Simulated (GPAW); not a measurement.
Records of electronic-structure calculations.

### Work function of 2H-CrOSe monolayer at several levels

The cell holds 3 atoms: 1 Se, 1 Cr and 1 O. Its edges and angles: a = 2.921 Å, b = 2.921 Å, c = 18.732 Å, α = 90.0°, β = 90.0°, γ = 120.0°. Vacuum lies along c.

```
method                              : GPAW, PAW setups; slab in vacuum (and 2 further levels or steps)
program                             : GPAW 26.7.0
settings of one run                 : mode pw, cutoff 500 eV, PBE, k mesh (12, 12), fermi-dirac smearing, smearing width 0.05 eV, nbands 160, dipole on, probe 5.8 Å, vac 8 Å
cost                                : 10 runs, 10 min in all on 1 thread of Arm Neoverse V1, shared host (the runs of this entry)
notes                               : This run has no spin polarisation, although Cr can carry a moment. The relaxation of atoms and cell ran in a fully periodic cell without the dipole layer, so the atoms of this polar layer felt a small spurious field. The runs had no spin polarisation, so a magnetic state, which thin layers of d-metal atoms can have, wasn’t tested. The layer’s cell and atoms come from the relaxation; spin-orbit coupling and temperature are left out.
work function, upper and lower face : 6.661 and 3.940 eV
dipole along the normal             : -0.111 e Å
```

With plane waves and PBE the work function is 6.66 eV on the upper face and 3.94 eV on the lower. The two faces differ by 2.7 eV, the step that the slab's dipole makes (e p/(ε0 A) gives 2.7 eV), so the dipole layer is needed.

[Logs are printed without paths, hosts, clocks, repeated set-up lines and the standing remarks that a program may print on its own settings, such as how far it seeks lower states.]

[Hosts, paths, dates, database ids (printed as entryN), source tags and the programs' standing remarks are cut or masked in the printed files.]
